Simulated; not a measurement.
## Ag3Sb (model cell, started as anti-ReO3 type), mode at Γ of 54.9i cm⁻¹, pattern of space group no. 38: energy from the parent against largest atomic shift, fitted and tested on a withheld row

System: Ag3Sb (model cell, started as anti-ReO3 type), mode at Γ of 54.9i cm⁻¹, pattern of space group no. 38, 1 Sb and 3 Ag in the cell. Cell as run: a = 5.280, b = 5.280, c = 5.280 Å, angles 90.0, 90.0, 90.0°, 4 atoms. From the study “Ag3Sb (model cell, started as anti-ReO3 type): a soft mode frozen in”.

Method: DFT r2SCAN, scalar-relativistic, plane waves, PAW. Settings shared by all rows: cutoff 500 eV. Each path keeps the symmetry of its pattern, so a lower phase may lie along a pattern not tried. The volume moved by more than a tenth on the k mesh of the start, so the energy gain is rough. Spin-orbit coupling is left out, which can matter for the heavy elements here. The starting cell was built on a prototype and not taken from a measurement, so the phase need not exist.

Results; the value marked ? is withheld:

```csv
largest atomic shift (Å),energy from the parent (meV/atom)
0,0.00
0.04,-0.92
0.08,-3.63
0.14,?
0.22,-23.77
0.32,-41.45
0.45,-52.65
0.6,-11.31
```

**Question.** Choose a law, fit it, and give the withheld energy from the parent (largest atomic shift = 0.14 Å).

**Law.** Measured from the parent, where it is zero, the energy is expanded in even powers of the amplitude, as for a mode whose two signs are alike. In symbols, E = c2 u² + c4 u⁴ + c6 u⁶, with energy from the parent in meV/atom.

**Fit.** Least squares on 6 rows gives c2 = -558.881, c4 = 1493.32 and c6 = -78.3128.

```
largest atomic shift (Å)  computed      fit  computed − fit
                    0.04     -0.92   -0.890          -0.030
                    0.08     -3.63   -3.516          -0.114
                    0.22    -23.77  -23.561          -0.209
                    0.32    -41.45  -41.655           0.205
                    0.45    -52.65  -52.588          -0.062
                     0.6    -11.31  -11.317           0.007
```

The quadratic term is negative, so the parent is unstable along this mode; the fit's minimum lies at u = 0.436 Å, 52.8 meV/atom down.

**Prediction.** At largest atomic shift = 0.14 Å the law predicts -10.381 meV/atom. The computed value is -10.63 meV/atom, 0.249 below the prediction (2.4 % of it). The row lies between fitted rows, so this is an interpolation. The miss is 1.9 times the rms residual of the fit, 0.131.

Measured cost of this study's runs, whether or not they are used above (r2SCAN, Ag3Sb, 4 atoms, cutoff 500 eV), all on 4 threads of Arm Neoverse V2, shared host:

| run | k-mesh | runs | wall time |
| --- | --- | --- | --- |
| SCF | 4×4×4 | 1 | 3.4 s |
| cell relaxation | 4×4×4 | 1 | 20 s |
| cell relaxation | 6×6×6 | 4 | 11 s to 3.4 min each |
| SCF | 6×6×6 | 26 | 3.5 to 34 s each |
| DFPT phonons | 6×6×6 | 1 | 4.2 min |
| cell relaxation | 8×8×8 | 1 | 81 s |
| DFPT phonons | 8×8×8 | 1 | 21 min |
| cell relaxation | 9×9×9 | 1 | 53 s |

[Logs are printed without paths, hosts, clocks, repeated set-up lines and the standing remarks that a program may print on its own settings, such as how far it seeks lower states.]

[Hosts, paths, dates, database ids (printed as entryN), source tags and the programs' standing remarks are cut or masked in the printed files.]
